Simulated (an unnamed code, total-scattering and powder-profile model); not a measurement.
**One structure, several PDFs: Mn2InAg4Sn**

Space group Pmm2 (no. 25), a = 3.1129 Å, b = 4.4657 Å, c = 10.6295 Å.

```csv
site,atom,x,y,z
1d,Sn,1/2,1/2,0.3440
1a,In,0,0,0.1527
1c,Ag,1/2,0,0.9077
1a,Ag,0,0,0.4369
1b,Ag,0,1/2,0.5946
1d,Ag,1/2,1/2,0.0644
1c,Mn,1/2,0,0.6626
1b,Mn,0,1/2,0.8393
```

The structure is made up (other elements in a known structure type) and was relaxed with DFT (PBEsol) in that symmetry; it need not be stable.

Simulated PDF in the usual small-box form: Gaussian pair peaks weighted by bi bj/⟨b⟩² (atomic numbers for X-rays), the baseline −4πρ₀r, resolution damping and a Fourier cut at Qmax. Base settings: neutron weights (absorption by In left out), Uiso Sn 0.0063, In 0.006, Ag 0.008, Mn 0.0092 Å², Qmax 25 Å⁻¹, Qdamp 0.017 Å⁻¹, Qbroad 0 Å⁻¹, δ₂ 1 Å², r up to 12.0 Å.

Maxima of clear prominence from the shortest distance on (24 at most), r in Å (G in Å⁻²): 3.06 (8.8), 4.30 (5.8), 5.42 (8.1), 6.21 (3.8), 6.91 (4.5), 7.66 (2.1), 8.21 (1.7), 8.91 (4.5), 9.38 (5.1), 10.31 (-0.7), 10.89 (6.0), 11.88 (3.6).

Change: Uiso to Sn 0.0126, In 0.012, Ag 0.016, Mn 0.0184.

Maxima: 3.06 (6.8), 4.33 (4.0), 5.42 (4.6), 6.21 (2.2), 6.93 (2.5), 7.64 (-0.1), 8.21 (-0.2), 8.92 (2.8), 9.36 (3.1), 10.89 (4.3), 11.86 (2.1). Against the base, the maximum nearest 3.06 Å goes from 8.8 to 6.8 Å⁻² (shells may merge or split there), the r.m.s. of G beyond 8.4 Å goes from 3.07 to 2.39 and the largest change of G is -3.4 Å⁻², at 5.4 Å. Widths go as √(Ui + Uj), so peaks sink and close shells merge.

Change: Uiso to Sn 0.0252, In 0.024, Ag 0.032, Mn 0.0368.

Maxima: 3.07 (5.0), 4.34 (2.3), 5.42 (2.0), 6.23 (0.9), 6.94 (1.1), 9.20 (2.1), 10.93 (2.9), 11.83 (0.9). Against the base, the maximum nearest 3.06 Å goes from 8.8 to 5.0 Å⁻² (shells may merge or split there), the r.m.s. of G beyond 8.4 Å goes from 3.07 to 1.84 and the largest change of G is -5.9 Å⁻², at 5.4 Å. Widths go as √(Ui + Uj), so peaks sink and close shells merge.

Measured cost of a run of the study that this comes from (unnamed code, cell relaxation, PBEsol, spin-polarised, Mn2InAg4Sn, 8 atoms, k-mesh 7×7×3, cutoff 420 eV): 7.8 min on 4 threads of Arm Neoverse V1, shared host.

[Logs are printed without paths, hosts, clocks, repeated set-up lines and the standing remarks that a program may print on its own settings, such as how far it seeks lower states.]

[A formula made up here can match a known compound.]
